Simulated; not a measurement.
# Ionisation potential and electron affinity of HfSSe/HfSSe (1T bilayer)

How far do hybrids and GW move each band edge of HfSSe/HfSSe (1T bilayer) on an absolute scale?

Method: density functionals and G0W0, plane waves, PAW, Coulomb interaction cut off across the vacuum.

## 1. Set-up

The cell holds 6 atoms: 2 Hf, 2 S and 2 Se. Its edges and angles: a = 3.675 Å, b = 3.675 Å, c = 41.100 Å, α = 90.0°, β = 90.0°, γ = 120.0°. Regions: layer 1 (HfSSe), 3 atoms (1 Hf, 1 S and 1 Se); layer 2 (HfSSe), 3 atoms (1 Hf, 1 S and 1 Se). Vacuum lies along c.

The structure was relaxed with PBE-D3(BJ). The runs that relaxed it are not among those shown. Spin-orbit coupling is left out unless a step names it. The Coulomb interaction is cut off across the vacuum.

## 2. PBE, 6×6×1 mesh

Levels along a band path, at the cheap level, show where the edges lie and whether the meshes to come will hold them.

This step: DFT, PBE, plane waves, PAW; PAW set soft_1.

input.yaml

```yaml
crystal:
  lattice:
    - [3.6753559901, 0.0, 0.0]
    - [-1.837677995, 3.1829516553, 0.0]
    - [0.0, 0.0, 41.1]
  atoms:
    - { symbol: Hf, position: [0.0, 0.0, 0.4308815374] }
    - { symbol: S, position: [0.3333333333, 0.6666666667, 0.4648873815] }
    - { symbol: Se, position: [0.6666666667, 0.3333333333, 0.3911806764] }
    - { symbol: Hf, position: [0.0, 0.0, 0.5691184626] }
    - { symbol: S, position: [0.6666666667, 0.3333333333, 0.5351126185] }
    - { symbol: Se, position: [0.3333333333, 0.6666666667, 0.6088193236] }
  periodic: [true, true, false]
kpoints:
  mp_grid: { grid: [6, 6, 1] }
  band_path:
    path:
      - [0, 0, 0]
      - [0.5, 0, 0]
      - [0.3333333333333, 0.3333333333333, 0]
      - [0, 0, 0]
    npoints: 10
hamiltonian:
  xc: pbe
  pseudopotentials: { kind: paw, paw: { folder: soft_1 } }
scf:
  occupations: { method: fermi_dirac, width: 0.02 }
  n_extra_bands: 6
output:
  eigenvalues: true
  write_density: true
  write_potential: true
  elf: true
  volumetric_format: npy
```

Run with:

```
$ dft run input.yaml --threads 4 --pin off --max-ram 17510MiB --backend cpu --events-out ev --progress --plain --runs-dir out
```

Numbers of over 12 decimals in the logs are rounded to 6 here.

The program printed:

```text
scf.n_extra_bands = 6 over 48 filled bands (N_el = 96.0): the run solves 54 bands
Engine: dft, aarch64-unknown-linux-gnu
Pseudopotentials: kind: paw
Pseudopotential: Hf, paw, valence charge 26, recommended cutoff 420 eV (normal), soft_1/Hf.paw
Pseudopotential: S, paw, valence charge 6, recommended cutoff 420 eV (normal), soft_1/S.paw
Pseudopotential: Se, paw, valence charge 16, recommended cutoff 420 eV (normal), soft_1/Se.paw
Functional definition: PBE
  parameter kappa = 0.804
  parameter beta = 0.066725
  exchange = pbe_x(kappa = kappa, mu = beta*pi^2/3)
  correlation = pbe_c(beta = beta)
Crystal: 6 atoms, lattice volume = 480.808 Å³
Basis set: ecut = 420 eV, 9365 PW (Γ)
Bands: 54, of which v1, the nominal top of the filled ones, is band 48 counted from 1 (47 counted from 0)
Symmetry: 12 space group operations
Space group: P-3m1 (ITA 164), of the structure as read, at distance tolerance 7.8e-5 Å
k-points: 7 of 36
Non-local potential: Hf, projectors of the file, l = 0: 3, l = 1: 2, l = 2: 2, l = 3: 3
Non-local potential: S, projectors of the file, l = 0: 2, l = 1: 2, l = 2: 1
Non-local potential: Se, projectors of the file, l = 0: 2, l = 1: 2, l = 2: 3, l = 3: 1
PAW form: soft (Blöchl's): semilocal exchange-correlation on the pseudo side does not see the compensation charge
PAW one-centre angular grid: Hf, 590 points (default); XC on 64 Gauss nodes
PAW one-centre angular grid: S, 110 points (default); XC on 64 Gauss nodes
PAW one-centre angular grid: Se, 590 points (default); XC on 64 Gauss nodes
Initial density: superposition of atomic densities (neutral atoms: chi_scale 0, normalization atom)
Initial wavefunctions: pseudopotential atomic-orbital guess
Functional: x = pbe(κ = 0.804, μ = 0.219515), c = pbe(β = 0.066725)
SCF iter   1: F=—  HF=-44196.760944 eV  |F-HF|=—  |Δ(HF+E_count)|=         —  Δρ=2.56e-2  dr2=5.04e0  ethr=3.10e-3  ⟨swp⟩=13.1  Hψ=2076  notcnv=0
preconditioner: auto → Resta (q_TF=auto, 2.086 Å⁻¹)  ε∞=2.5  [insulator: Δε(μ)=1.447 eV  Ē_g=10.847 eV  σ=0.020 eV  W_gap=1.00  n_scr=80 (ndim 8)  ℏωp=13.1 eV  f_vac=0.696  D(μ)=0.00/eV (n_scr^D=0)  ε∞_Penn≈2.5  vacuum switching on, ρ_ref=8.5e-3 e/Å³]
SCF iter   2: F=—  HF=-44195.461812 eV  |F-HF|=—  |Δ(HF+E_count)|=    1.30e0  Δρ=1.04e-2  dr2=6.46e-1  ethr=3.10e-3  ⟨swp⟩=4.6  Hψ=818  notcnv=0  defer=14
SCF iter   3: F=—  HF=-44195.353915 eV  |F-HF|=—  |Δ(HF+E_count)|=   1.08e-1  Δρ=5.48e-3  dr2=1.53e-1  ethr=6.72e-4  ⟨swp⟩=3.0  Hψ=752  notcnv=0  defer=14
SCF iter   4: F=—  HF=-44195.348932 eV  |F-HF|=—  |Δ(HF+E_count)|=   4.98e-3  Δρ=2.25e-3  dr2=4.63e-2  ethr=1.59e-4  ⟨swp⟩=3.9  Hψ=825  notcnv=0  defer=14
SCF iter   5: F=—  HF=-44195.350222 eV  |F-HF|=—  |Δ(HF+E_count)|=   1.29e-3  Δρ=1.15e-3  dr2=3.08e-2  ethr=4.83e-5  ⟨swp⟩=4.3  Hψ=724  notcnv=0  defer=12
SCF iter   6: F=—  HF=-44195.348213 eV  |F-HF|=—  |Δ(HF+E_count)|=   2.01e-3  Δρ=3.99e-4  dr2=1.86e-3  ethr=3.21e-5  ⟨swp⟩=3.9  Hψ=587  notcnv=0  defer=10
SCF iter   7: F=—  HF=-44195.348058 eV  |F-HF|=—  |Δ(HF+E_count)|=   1.55e-4  Δρ=1.39e-4  dr2=2.09e-4  ethr=1.93e-6  ⟨swp⟩=3.3  Hψ=759  notcnv=0  defer=10
SCF iter   8: F=—  HF=-44195.348075 eV  |F-HF|=—  |Δ(HF+E_count)|=   1.74e-5  Δρ=5.42e-5  dr2=1.20e-5  ethr=2.18e-7  ⟨swp⟩=2.9  Hψ=761  notcnv=0  defer=10
SCF iter   9: F=—  HF=-44195.348278 eV  |F-HF|=—  |Δ(HF+E_count)|=   2.03e-4  Δρ=1.49e-5  dr2=1.24e-6  ethr=1.25e-8  ⟨swp⟩=3.1  Hψ=868  notcnv=0  defer=10
SCF iter  10: F=-44195.348280 eV  HF=-44195.348280 eV  |F-HF|=3.84e-8  |Δ(HF+E_count)|=   1.10e-6  Δρ=4.15e-6  dr2=7.74e-8  ethr=1.04e-10  ⟨swp⟩=13.0  Hψ=2054  notcnv=0
SCF 1 converged in 10 iterations: F = -44195.348280 eV  dr2 = 7.74e-8
[...]
NSCF: frozen V_eff on 31 k-points
WARN: The output density's exchange-correlation potential varies sharply where the density is thin. Do not read a vacuum level from v_tot or v_xc, or from such a field of the output density. On a cell that repeats whose density bears no net charge and no dipole along the vacuum's axis use v_es (v_loc + v_h of the components); under efield.dipole_correction with no amplitude use v_es + v_field, which holds any externa [...]
SCF converged after 10 iterations
Free energy (F): -44195.348280 eV
Harris-Foulkes:  -44195.348280 eV  (|F-HF|=3.84e-8)
Internal energy: -44195.348280 eV  (E = F + TS)
E sigma→0 (E₀):  -44195.348280 eV
Fermi energy:    -5.382518 eV
--- Per-component energies (eV) ---
  E_band       = -2613.196057
  E_kinetic    = 1243.686559
  E_local      = -478096.065066  (includes V_loc(G=0)·N_el)
  E_nonlocal   = -518.886272
  E_hartree    = 238063.117478
  E_xc         = -880.762717
  E_vxc        = -855.251280  (∫ρ·V_xc dr)
  E_paw        = -20871.746593  (= ΣΔE_a)
  E_vpaw       = -512.896682  (= ΣTr[D̂ρ^β])
  E_aug_tail   = -0.000585  (compensation charges beyond the density's cutoff)
  E_ewald      = 216865.308917
  E_smearing   = -0.000000  (= −TS)
  E_closure    = -0.000000  (closes the sum)
  Σ components = -44195.348280   (vs F -44195.348280, Δ=0.00e0)
--- Band table (eV; the first three rows and the last of 7) ---
  k-point 0: bands = [... 44 lower, -5.7754, -5.7754, -5.7067, -5.7067, -4.1629, -4.1629, -4.1275, -4.1275, ... 2 higher]
  k-point 1: bands = [... 44 lower, -6.7648, -6.4101, -6.3360, -6.3317, -4.3183, -4.2908, -3.3686, -3.3479, ... 2 higher]
  k-point 2: bands = [... 44 lower, -7.2051, -6.8650, -6.8199, -6.7971, -4.8550, -4.8025, -2.5680, -2.5137, ... 2 higher]
  k-point 6: bands = [... 44 lower, -8.0673, -7.8267, -7.8267, -7.8166, -3.4953, -3.3074, -2.8435, -2.8435, ... 2 higher]
```

The job ended after 9.1 s (4 threads of Arm Neoverse V1, shared host; peak memory 1 GiB).

This step gave:

```yaml
filled_bands: 48
gap: 0.6563 eV
valence_top_at: Γ
conduction_bottom_at: M
least_direct_gap: 1.544 eV
cell_height: 41.10 Å
thickness_between_outer_atoms: 8.945 Å
ionisation_potential_top_face: 5.707 eV
electron_affinity_top_face: 5.050 eV
```

The gap is indirect, with the least direct gap 0.89 eV higher.

The planar mean of the electrostatic potential energy by height above the sheet's middle:

| height above the sheet's middle (Å) | planar mean of the electrostatic potential energy (eV) |
| --- | --- |
| -8.0 | -0.00118 |
| -7.5 | -0.00482 |
| -7.0 | -0.0209 |
| -6.5 | -0.0963 |
| -6.0 | -0.433 |
| -5.5 | -2.06 |
| -5.0 | -6.30 |
| -4.5 | -6.95 |
| -4.0 | -9.37 |
| -3.5 | -11.6 |
| -3.0 | -14.3 |
| -2.5 | -14.1 |
| -2.0 | -12.7 |
| -1.5 | -12.0 |
| -1.0 | -8.33 |
| -0.5 | -2.22 |
| 0.0 | -0.866 |
| 0.5 | -2.22 |
| 1.0 | -8.33 |
| 1.5 | -12.0 |
| 2.0 | -12.7 |
| 2.5 | -14.1 |
| 3.0 | -14.3 |
| 3.5 | -11.6 |
| 4.0 | -9.37 |
| 4.5 | -6.95 |
| 5.0 | -6.30 |
| 5.5 | -2.06 |
| 6.0 | -0.433 |
| 6.5 | -0.0963 |
| 7.0 | -0.0209 |
| 7.5 | -0.00482 |
| 8.0 | -0.00118 |

## 3. HSE06, 6×6×1 mesh

The screened hybrid is the usual rung above semilocal functionals: a quarter of exact exchange, cut off beyond a few ångström.

This step: DFT, HSE06, plane waves, PAW; PAW set soft_1.

input.yaml, as its differences from that of step 2:

```diff
@@ -16,13 +16,9 @@
   band_path:
-    path:
-      - [0, 0, 0]
-      - [0.5, 0, 0]
-      - [0.3333333333333, 0.3333333333333, 0]
-      - [0, 0, 0]
-    npoints: 10
+    path: [[0.0, 0.0, 0.0], [0.5, 0.0, 0.0], [0.3333333333, 0.3333333333, 0.0]]
+    npoints: 1
 hamiltonian:
-  xc: pbe
+  xc: hse06
   pseudopotentials: { kind: paw, paw: { folder: soft_1 } }
 scf:
-  occupations: { method: fermi_dirac, width: 0.02 }
+  occupations: { method: fixed }
   n_extra_bands: 6
```

The program printed:

```text
[...]
davidson cushion auto → on  (no smearing: the cushion is to keep the highest requested band from converging to the state above it; pin scf.eigensolver.cushion to override)
Crystal: 6 atoms, lattice volume = 480.808 Å³
Basis set: ecut = 420 eV, 9365 PW (Γ)
Bands: 54, of which v1, the nominal top of the filled ones, is band 48 counted from 1 (47 counted from 0)
[... 1 set-up line left out ...]
[...]
k-points: 7 of 36
[...]
iter 1 solved again at ethr=5.48e-3 eV; its pass at ethr=1.00e-1 eV (dr2=5.26e0 eV) is discarded
[...]
SCF iter   8: F=-44195.347643 eV  HF=-44195.347644 eV  |F-HF|=9.82e-7  |Δ(HF+E_count)|=   6.63e-5  Δρ=5.97e-5  dr2=9.43e-6  ethr=2.03e-7  ⟨swp⟩=4.0  Hψ=1081  notcnv=0
SCF 1 stopped early in 8 iterations: F = -44195.347643 eV  dr2 = 9.43e-6
[...]
NSCF: frozen V_eff on 3 k-points
[...]
hybrid SCF converged: 2 outer / 12 inner (+8 warm-up), last move |dexx| = 4.29e-6 eV, tail = 2.42e-7 eV
Stability not checked: this state was not tested for a lower state beside it, because the functional holds exact exchange (a hybrid, or Hartree-Fock), whose exchange loop this test does not read (fock_operator; see scf.lower_state_search)
Free energy (F): -44200.593670 eV
Frozen-core exchange: fock
[...]
Internal energy: -44200.593670 eV  (E = F + TS)
E sigma→0 (E₀):  -44200.593670 eV
Fermi energy:    -6.300099 eV
[...]
--- Band table (eV; the first three rows and the last of 7) ---
  k-point 0: bands = [... 44 lower, -6.3713, -6.3713, -6.3001, -6.3001, -3.9088, -3.9088, -3.8691, -3.8691, ... 2 higher]
  k-point 1: bands = [... 44 lower, -7.4636, -7.0263, -6.9866, -6.9428, -4.1002, -4.0631, -3.0647, -3.0364, ... 2 higher]
  k-point 2: bands = [... 44 lower, -7.9495, -7.5731, -7.5371, -7.5022, -4.6869, -4.6485, -2.1442, -2.0801, ... 2 higher]
  k-point 6: bands = [... 44 lower, -8.9355, -8.6917, -8.6393, -8.6393, -3.1771, -2.9465, -2.4771, -2.4771, ... 2 higher]
  the weakly bound empty levels are not read free of the cell's end (exact_exchange)
```

Wall time 3.2 min (4 threads); peak memory 9 GiB; 12 min of CPU time.

This step gave:

- gap: 1.388 eV
- valence top at: Γ
- conduction bottom at: M
- least direct gap: 2.391 eV
- cell height: 41.10 Å
- thickness between outer atoms: 8.945 Å
- ionisation potential (top face): 6.300 eV
- electron affinity (top face): 4.912 eV
- exact-exchange fraction: 0.25

The gap stands +0.73 eV against PBE.

## 4. G0W0@PBE, 334 bands, 6×6×1 mesh

G0W0 replaces the xc potential by the self-energy, built once from these orbitals. Only a window of levels is corrected, while the sums run over the empty bands that the input names. This step takes PAW set soft_1 files.

This step: G0W0 on PBE, plane waves, PAW; PAW set soft_1.

input.yaml, as its differences from that of step 3:

```diff
@@ -15,7 +15,4 @@
   mp_grid: { grid: [6, 6, 1] }
-  band_path:
-    path: [[0.0, 0.0, 0.0], [0.5, 0.0, 0.0], [0.3333333333, 0.3333333333, 0.0]]
-    npoints: 1
 hamiltonian:
-  xc: hse06
+  xc: pbe
   pseudopotentials: { kind: paw, paw: { folder: soft_1 } }
@@ -23,8 +20,7 @@
   occupations: { method: fixed }
-  n_extra_bands: 6
-output:
-  eigenvalues: true
-  write_density: true
-  write_potential: true
-  elf: true
-  volumetric_format: npy
+gw:
+  n_empty_bands: 286
+  ecut_chi: 41
+  qp_bands: [v2, c2]
+  qp_kpoints: band_edges
+  screening: { model: contour_deformation }
```

The program printed:

```text
[...]
Crystal: 6 atoms, lattice volume = 480.808 Å³
Basis set: ecut = 420 eV, 9365 PW (Γ)
Bands: 58, of which v1, the nominal top of the filled ones, is band 48 counted from 1 (47 counted from 0)
[... 1 set-up line left out ...]
[...]
k-points: 7 of 36
[...]
1    50     -4.2908   -10.5318    -4.0842   -15.3381  0.7290    -3.5455    -3.5687  root
[...]
3    47     -6.9112   -17.9286     2.3471   -15.3521  0.7182    -7.1430    -7.1406  root
     3    48     -6.8284   -18.0227     2.3383   -15.4625  0.7212    -7.0524    -7.0504  root
     3    49     -5.0504   -10.2045    -3.6167   -14.4525  0.7362    -4.4034    -4.4190  root
     3    50     -4.9727   -10.3754    -3.5472   -14.5671  0.7352    -4.3114    -4.3282  root
[key lines of the parts left out:]
SCF converged after 11 iterations
Free energy (F): -44195.348279 eV
Fermi energy:    -5.706769 eV
```

Elapsed: 2.5 min, on 4 threads; peak memory 2.5 GiB.

This step gave:

| Item | Value |
| --- | --- |
| bands summed | 334 |
| plane waves in the screening matrix | 253 |
| G0W0 gap on the mesh | 1.370 eV |
| k of the valence top | 0, 0, 0 |
| k of the conduction bottom | 0, -0.5, 0 |
| starting gap on the mesh | 0.6564 eV |
| least direct G0W0 gap on the computed points | 2.397 eV |

The gap on the mesh goes from 0.66 eV to 1.37 eV, a correction of +0.71 eV. Between the two edge states, bare exchange in place of the xc potential would open the gap by 6.18 eV, and correlation takes back 5.46 eV.

## 5. G0W0@PBE, 757 bands, 6×6×1 mesh

Another rung: the empty bands reach about as high as the screening cutoff, so the two stay in balance.

input.yaml, as its differences from that of step 4:

```diff
@@ -20,5 +20,6 @@
   occupations: { method: fixed }
+  convergence: { dr2_threshold: 1.0e-10 }
 gw:
-  n_empty_bands: 286
-  ecut_chi: 41
+  n_empty_bands: 709
+  ecut_chi: 75.0
   qp_bands: [v2, c2]
```

The program printed:

```text
[...]
Crystal: 6 atoms, lattice volume = 480.808 Å³
Basis set: ecut = 420 eV, 9365 PW (Γ)
Bands: 58, of which v1, the nominal top of the filled ones, is band 48 counted from 1 (47 counted from 0)
[... 1 set-up line left out ...]
[...]
k-points: 7 of 36
[...]
1    50     -4.2906   -10.5318    -4.3116   -15.3381  0.7237    -3.7859    -3.7960  root
[...]
3    47     -6.9111   -17.9286     2.0856   -15.3521  0.7118    -7.4128    -7.4020  root
     3    48     -6.8283   -18.0227     2.0721   -15.4625  0.7147    -7.3267    -7.3163  root
     3    49     -5.0502   -10.2045    -3.8273   -14.4525  0.7313    -4.6234    -4.6296  root
     3    50     -4.9725   -10.3755    -3.7634   -14.5671  0.7299    -4.5378    -4.5443  root
[key lines of the parts left out:]
SCF converged after 15 iterations
Free energy (F): -44195.348280 eV
Fermi energy:    -5.706571 eV
```

Run time: 12 min. Hardware: 4 threads; peak memory 6.2 GiB.

This step gave:

- bands summed: 757
- plane waves in the screening matrix: 749
- G0W0 gap on the mesh: 1.462 eV
- k of the valence top: 0, 0, 0
- k of the conduction bottom: 0, -0.5, 0
- starting gap on the mesh: 0.6564 eV
- least direct G0W0 gap on the computed points: 2.466 eV

Against the run with 6×6×1 mesh, 286 empty bands, screening to 41 eV, PAW set soft_1 files, the gap moves by +0.09 eV.

## 6. Edges on one scale

Energies in eV below the vacuum level of the top face. Times are wall times on 4 threads of Arm Neoverse V1, shared host, good to a factor of about two.

```csv
level,mesh,ionisation potential,electron affinity,difference,time
PBE,6×6×1,5.71,5.05,0.66,9.1 s
HSE06,6×6×1,6.30,4.91,1.39,3.2 min
"G0W0@PBE, 334 bands",6×6×1,5.79,4.42,1.37,2.5 min
"G0W0@PBE, 757 bands",6×6×1,6.09,4.63,1.46,12 min
```

## 7. What came out

```
PBE                                           : IP 5.71 eV, EA 5.05 eV
HSE06                                         : IP 6.30 eV, EA 4.91 eV
G0W0@PBE, 757 bands (short of the band limit) : IP 6.09 eV, EA 4.63 eV
estimated G0W0 limit                          : IP 6.33 eV, EA 4.80 eV
known limits                                  : not at the basis limit; coarse mesh for a sheet; no spin-orbit coupling
```

In words: From 334 to 757 bands the ionisation potential grows by +0.30 eV while the gap changes by +0.09 eV. A line in one over the bands estimates limits of 6.33 eV and 4.80 eV. Against PBE, G0W0 at that limit moves the valence edge by −0.62 eV and the conduction edge by +0.25 eV. Absolute G0W0 levels, the valence edge above all, usually converge more slowly with bands than the gap, and all values hold for this one mesh. The mesh in the plane is coarse for a sheet; gap and any exciton binding can still move on denser ones. The many-body steps are scalar-relativistic: spin-orbit coupling is not in them.

[Paths, hosts, dates, memory and timing lines, banners, echoed tables and standing remarks are left out of the program output.]

[Logs are printed without paths, hosts, clocks, repeated set-up lines and the standing remarks that a program may print on its own settings, such as how far it seeks lower states.]

[Runs of the session that timed out or met a known fault of the program may be left out.]

[Cells called generated may have been cut or substituted from an entry of the Crystallography Open Database or the Materials Project.]

[Hosts, paths, dates, database ids (printed as entryN), source tags and the programs' standing remarks are cut or masked in the printed files.]
